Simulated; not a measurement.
```
NaHI2, from a guessed structure to a relaxed one
1.0
     2.47341    1.42802    7.07022
    -2.47341    1.42802    7.07022
     0.00000   -2.85605    7.07022
I Na H
2 1 1
Direct
  0.59046 0.59046 0.59046
  0.40954 0.40954 0.40954
  0.00000 0.00000 0.00000
  0.50000 0.50000 0.50000
# method: DFT, PBE, plane-wave PAW, files of the set soft_1, scalar-relativistic, no spin, cell and ions relaxed at zero pressure; PAW set soft_1
# program: unnamed code
# settings: cutoff 420 eV, 7×7×7 k-mesh, Fermi-Dirac occupations, smearing width 0.05 eV, PAW set soft 1
# cost: 1 run, 28 s in all on 4 threads of Arm Neoverse N1, shared host (the runs of this entry)
# notes: Spin-orbit coupling is left out, which can matter for elements this heavy.
# space group, relaxed: R-3m
# conventional cell: a = 4.947, b = 4.947, c = 21.211 Å; α = 90.0°, β = 90.0°, γ = 120.0°
# volume per atom: 37.46 Å³ (guess 31.89)
```

[Logs are printed without paths, hosts, clocks, repeated set-up lines and the standing remarks that a program may print on its own settings, such as how far it seeks lower states.]

[Hosts, paths, dates, database ids (printed as entryN), source tags and the programs' standing remarks are cut or masked in the printed files.]
